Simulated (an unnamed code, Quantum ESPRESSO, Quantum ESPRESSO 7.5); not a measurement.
**Band edges of 1T-PdTe2, 1 layer under strain**

Wanted: deformation of the bands of 1T-PdTe2, 1 layer, driven from Python.

Method: plane-wave DFT, PBE, GBRV ultrasoft pseudopotentials (geometry by the unnamed code with PAW datasets; geometry under PBE), in Quantum ESPRESSO 7.5.

Most raw output is cut from this account.

**1. Starting point**

The cell holds 3 atoms: 2 Te and 1 Pd. Its edges and angles: a = 4.030 Å, b = 4.030 Å, c = 17.541 Å, α = 90.0°, β = 90.0°, γ = 120.0°. It derives from PdTe2. Vacuum lies along c.

**2. Geometry from the unnamed code**

A relaxation in the unnamed code fixes the structure of this slab for the runs on it.

File input.yaml:

```yaml
crystal:
  lattice:
    - [4.03, 0.0, 0.0]
    - [-2.015, 3.4900823773, 0.0]
    - [0.0, 0.0, 17.5409979667]
  atoms:
    - { symbol: Te, position: [0.6666666667, 0.3333333333, 0.4275697434] }
    - { symbol: Pd, position: [0.0, 0.0, 0.5] }
    - { symbol: Te, position: [0.3333333333, 0.6666666667, 0.5724302566] }
kpoints:
  mp_grid: { grid: [12, 12, 1] }
hamiltonian:
  xc: pbe
scf:
  occupations: { method: fermi_dirac, width: 0.05 }
  convergence: { dr2_threshold: 1.0e-08 }
efield:
  axis: 3
  dipole_correction: true
  ramp_position: 0.97
  ramp_width: 0.04
relax:
  f_tol: 0.01
  cell: { fix: [c, alpha, beta] }
output:
  write_potential: true
  write_density: true
  volumetric_format: npy
```

Started as:

```
> dft run input.yaml --threads 4 --pin off --max-ram 8192MiB --backend cpu --events-out ev --progress --plain --runs-dir out
```

Wall time 13 s (4 threads of Arm Neoverse V2, shared host); peak memory 0.56 GiB.

Relaxation path:

| step | energy less that of the first step (eV) | largest force component (eV/Å) | pressure (GPa) | volume (Å³) |
| --- | --- | --- | --- | --- |
| 1 | 0.0000 | 1.0135 | 1.56 | 246.71 |
| 2 | -0.0309 | 0.7162 | -1.28 | 249.26 |
| 3 | -0.1057 | 0.0100 | -0.06 | 247.86 |
| 4 | -0.1063 | 0.0009 | -0.02 | 246.82 |
| 5* | -0.1063 | 0.0009 | -0.03 | 246.82 |

Relaxation steps marked * repeat the geometry before them on a plane-wave basis chosen anew for their cell, so energy and pressure can jump there.

| cell as run | before | after | change |
| --- | --- | --- | --- |
| a (Å) | 4.030 | 4.031 | +0.0 % |
| b (Å) | 4.030 | 4.031 | +0.0 % |

The atoms that moved most (Å, along periodic axes as changes of fractional coordinates times the final cell, across vacuum about the mean position):

| atom | dx | dy | dz | length |
| --- | --- | --- | --- | --- |
| Te1 | 0.000 | 0.000 | -0.108 | 0.108 |
| Te3 | 0.000 | 0.000 | 0.108 | 0.108 |

Final coordinates:

```cif
data_structure
_symmetry_space_group_name_H-M 'P 1'
_symmetry_Int_Tables_number 1
_cell_length_a 4.0308
_cell_length_b 4.0308
_cell_length_c 17.5410
_cell_angle_alpha 90.000
_cell_angle_beta 90.000
_cell_angle_gamma 120.000
_cell_volume 246.82
loop_
_atom_site_label
_atom_site_type_symbol
_atom_site_fract_x
_atom_site_fract_y
_atom_site_fract_z
_atom_site_occupancy
Te1 Te 0.66667 0.33333 0.42141 1
Pd2 Pd 0.00000 0.00000 0.50000 1
Te3 Te 0.33333 0.66667 0.57859 1
```

Read from the output:

- free energy: -20933.4921 eV
- energy at zero smearing: -20933.4913 eV
- smearing term TS: 0.001607 eV
- Fermi energy: 0.6357 eV
- gap by band count: 0.3297 eV
- symmetry operations: 6
- dipole along the normal: 6.34e-6 e·Å
- vacuum level at the upper face over a Fermi level inside the gap: 4.511 eV
- vacuum level at the lower face over a Fermi level inside the gap: 4.511 eV

**3. The script**

Under ESM bc1 levels count from the vacuum, or from the mean of the two vacuum levels where the sheet has a dipole, so band edges at unlike strains can be compared.

Level of this step: plane-wave DFT, PBE, GBRV ultrasoft pseudopotentials (Quantum ESPRESSO 7.5).

File run.py:

```python
import json
import numpy as np
from ase import Atoms
from ase.calculators.espresso import Espresso, EspressoProfile

profile = EspressoProfile(command='mpirun -n 4 pw.x -nk 4', pseudo_dir='../pseudo')
pseudopotentials = {'Pd': 'pd_pbe_v1.4.uspp.F.UPF', 'Te': 'te_pbe_v1.uspp.F.UPF'}
system = {'ecutwfc': 40, 'ecutrho': 200, 'occupations': 'smearing', 'smearing': 'fd', 'degauss': 0.002}


def calculator(name, kpts, **extra):
    data = dict(control=dict(tprnfor=True, verbosity='high', disk_io='none'),
                system=system | extra,
                electrons=dict(conv_thr=1e-09, mixing_beta=0.4, mixing_mode='plain',
                               electron_maxstep=100))
    return Espresso(profile=profile, directory=name, pseudopotentials=pseudopotentials, kpts=kpts, input_data=data)


def centre(atoms):
    z = atoms.positions[:, 2]
    atoms.positions[:, 2] -= (z.max() + z.min()) / 2  # ESM wants the slab about z = 0
    return atoms

sheet = Atoms(
    ['Te', 'Pd', 'Te'],
    scaled_positions=[
        [0.6666666667, 0.3333333333, 0.4214107182],
        [0.0000000000, 0.0000000000, 0.5000000101],
        [0.3333333333, 0.6666666667, 0.5785892717]],
    cell=[
        [4.030832527761, 0.000000000000, 0.000000000000],
        [-2.015416263881, 3.490803367442, 0.000000000000],
        [0.000000000000, 0.000000000000, 17.540997966700]],
    pbc=True)

rows = []
for strain in [-0.03, -0.015, 0.0, 0.015, 0.03]:
    atoms = sheet.copy()
    atoms.set_cell(sheet.cell.array * [[1 + strain], [1 + strain], [1]], scale_atoms=True)
    atoms = centre(atoms)
    atoms.calc = calculator(f's{strain:+.3f}', (12, 12, 1), assume_isolated='esm', esm_bc='bc1', nbnd=18)
    energy = atoms.get_potential_energy()
    levels = np.array([atoms.calc.get_eigenvalues(kpt=i) for i in range(len(atoms.calc.get_ibz_k_points()))])
    top, bottom = levels[:, 13].max(), levels[:, 14].min()
    direct = (levels[:, 14] - levels[:, 13]).min()
    rows.append([strain, energy, top, bottom, direct])
    print(f'strain {strain:+.3f}: E = {energy:.5f} eV, valence top {top:.3f}, conduction bottom {bottom:.3f}, '
          f'gap {bottom - top:.3f}, least direct gap {direct:.3f} eV')

x, energy, top, bottom, direct = np.array(rows).T
area = np.linalg.norm(np.cross(*sheet.cell[:2]))
stiffness = np.polyfit(x, energy, 2)[0] / area * 16.0218  # C11 + C12, heights clamped
print(f'valence and conduction edges move by {np.polyfit(x, top, 1)[0]:.2f} and {np.polyfit(x, bottom, 1)[0]:.2f} eV per unit biaxial strain')
print(f'C11 + C12 with clamped heights: {stiffness:.1f} N/m')
json.dump(dict(rows=rows, stiffness=stiffness), open('result.json', 'w'))
```

Started as:

```
> OMP_NUM_THREADS=1 python run.py
```

Numbers from this step:

```
biaxial stiffness : 116.4 N/m
```

Band edge from the vacuum level against biaxial strain:

| biaxial strain (%) | valence top (eV) | conduction bottom (eV) |
| --- | --- | --- |
| -3.00 | -4.44 | -4.33 |
| -1.50 | -4.54 | -4.33 |
| 0.00 | -4.65 | -4.33 |
| 1.50 | -4.74 | -4.38 |
| 3.00 | -4.83 | -4.44 |

Table of gap by biaxial strain:

| biaxial strain (%) | on the mesh (eV) | least direct (eV) |
| --- | --- | --- |
| -3.00 | 0.102 | 0.871 |
| -1.50 | 0.217 | 0.847 |
| 0.00 | 0.318 | 0.757 |
| 1.50 | 0.362 | 0.674 |
| 3.00 | 0.390 | 0.598 |

Table of energy over the lowest by biaxial strain:

| biaxial strain (%) | energy over the lowest (meV) |
| --- | --- |
| -3.00 | 128 |
| -1.50 | 37.7 |
| 0.00 | 0 |
| 1.50 | 8.21 |
| 3.00 | 56.3 |

**4. Running the series: PBE, SSSP efficiency**

Level of this step: plane-wave DFT, PBE, SSSP efficiency pseudopotentials (Quantum ESPRESSO 7.5).

run.py, as its differences from the input of step 3:

```diff
@@ -6,4 +6,4 @@
 profile = EspressoProfile(command='mpirun -n 4 pw.x -nk 4', pseudo_dir='../pseudo')
-pseudopotentials = {'Pd': 'pd_pbe_v1.4.uspp.F.UPF', 'Te': 'te_pbe_v1.uspp.F.UPF'}
-system = {'ecutwfc': 40, 'ecutrho': 200, 'occupations': 'smearing', 'smearing': 'fd', 'degauss': 0.002}
+pseudopotentials = {'Pd': 'Pd_ONCV_PBE-1.0.oncvpsp.upf', 'Te': 'Te_pbe_v1.uspp.F.UPF'}
+system = {'ecutwfc': 45, 'ecutrho': 360, 'occupations': 'smearing', 'smearing': 'fd', 'degauss': 0.002}
 
@@ -40,7 +40,7 @@
     atoms = centre(atoms)
-    atoms.calc = calculator(f's{strain:+.3f}', (12, 12, 1), assume_isolated='esm', esm_bc='bc1', nbnd=18)
+    atoms.calc = calculator(f's{strain:+.3f}', (12, 12, 1), assume_isolated='esm', esm_bc='bc1', nbnd=19)
     energy = atoms.get_potential_energy()
     levels = np.array([atoms.calc.get_eigenvalues(kpt=i) for i in range(len(atoms.calc.get_ibz_k_points()))])
-    top, bottom = levels[:, 13].max(), levels[:, 14].min()
-    direct = (levels[:, 14] - levels[:, 13]).min()
+    top, bottom = levels[:, 14].max(), levels[:, 15].min()
+    direct = (levels[:, 15] - levels[:, 14]).min()
     rows.append([strain, energy, top, bottom, direct])
```

Started as:

```
> OMP_NUM_THREADS=1 python run.py
```

This step gave:

| Property | Result |
| --- | --- |
| biaxial stiffness | 115.7 N/m |

The band edge from the vacuum level by biaxial strain:

| biaxial strain (%) | valence top (eV) | conduction bottom (eV) |
| --- | --- | --- |
| -3.00 | -4.44 | -4.34 |
| -1.50 | -4.55 | -4.33 |
| 0.00 | -4.65 | -4.33 |
| 1.50 | -4.74 | -4.38 |
| 3.00 | -4.83 | -4.44 |

The gap by biaxial strain:

| biaxial strain (%) | on the mesh (eV) | least direct (eV) |
| --- | --- | --- |
| -3.00 | 0.1 | 0.867 |
| -1.50 | 0.215 | 0.843 |
| 0.00 | 0.316 | 0.753 |
| 1.50 | 0.360 | 0.671 |
| 3.00 | 0.387 | 0.595 |

Table of energy over the lowest by biaxial strain:

| biaxial strain (%) | energy over the lowest (meV) |
| --- | --- |
| -3.00 | 122 |
| -1.50 | 35.2 |
| 0.00 | 0 |
| 1.50 | 10.5 |
| 3.00 | 60.5 |

**5. Running the series, with maxstep = 4**

Another try, with an input changed as a hurried user might.

Level of this step: plane-wave DFT, PBE, GBRV ultrasoft pseudopotentials (Quantum ESPRESSO 7.5).

run.py, as its differences from the input of step 3:

```diff
@@ -14,3 +14,3 @@
                 electrons=dict(conv_thr=1e-09, mixing_beta=0.4, mixing_mode='plain',
-                               electron_maxstep=100))
+                               electron_maxstep=4))
     return Espresso(profile=profile, directory=name, pseudopotentials=pseudopotentials, kpts=kpts, input_data=data)
@@ -36,3 +36,3 @@
 rows = []
-for strain in [-0.03, -0.015, 0.0, 0.015, 0.03]:
+for strain in [-0.03, -0.015, 0.0]:
     atoms = sheet.copy()
```

Started as:

```
> OMP_NUM_THREADS=1 python run.py
```

The fault put into the input: too few SCF iterations (maxstep = 4).

More iterations help only where the error still falls; otherwise the mixing, the start or the set-up has to change.

**6. By hand**

Under equal strain ε in the plane, E = A (C11 + C12) ε². From the points at ±1.5 %: d²E/dε² = (37.65 + 8.21 − 2 × 0.00) meV / 0.015² = 204 eV, and 204/(2 × 14.071 Å²) × 16.02 = 116 N/m.

**7. Summary of results**

```json
{"C11 + C12, heights clamped, PBE, GBRV ultrasoft": "116 N/m", "gap on the mesh at zero strain, PBE, GBRV ultrasoft": "0.32 eV", "valence top below the vacuum at zero strain, PBE, GBRV ultrasoft": "4.65 eV", "shift of the valence top per unit biaxial strain, PBE, GBRV ultrasoft": "-6.5 eV", "C11 + C12, heights clamped, PBE, SSSP efficiency": "116 N/m", "gap on the mesh at zero strain, PBE, SSSP efficiency": "0.32 eV", "valence top below the vacuum at zero strain, PBE, SSSP efficiency": "4.65 eV", "shift of the valence top per unit biaxial strain, PBE, SSSP efficiency": "-6.5 eV"}
```

The sheet's biaxial stiffness comes to 116 N/m and its gap at zero strain to 0.32 eV (PBE, GBRV ultrasoft). From −3 % to +3 % the gap on the mesh goes from 0.10 to 0.39 eV; it is indirect at every strain. The conduction bottom bends along the series, so the script's straight-line slope describes it poorly. Heights are clamped under strain, which makes a sheet with several atomic planes too stiff. Zero strain is the PBE cell; under PBE the energy is lowest near +0.6 %, so its stiffness is taken away from its own minimum. Semilocal gaps are too small. Spin-orbit coupling is left out; depending on the atoms that carry the levels of interest, it can split and shift them by tens to hundreds of meV.

[Logs are printed without paths, hosts, clocks, repeated set-up lines and the standing remarks that a program may print on its own settings, such as how far it seeks lower states.]

[Hosts, paths, dates, database ids (printed as entryN), source tags and the programs' standing remarks are cut or masked in the printed files.]

[Maps of the electrostatic potential energy from the unnamed code leave out the sawtooth potential of an applied field or a dipole correction, so their vacuum need not be flat; planar profiles and work functions include it.]
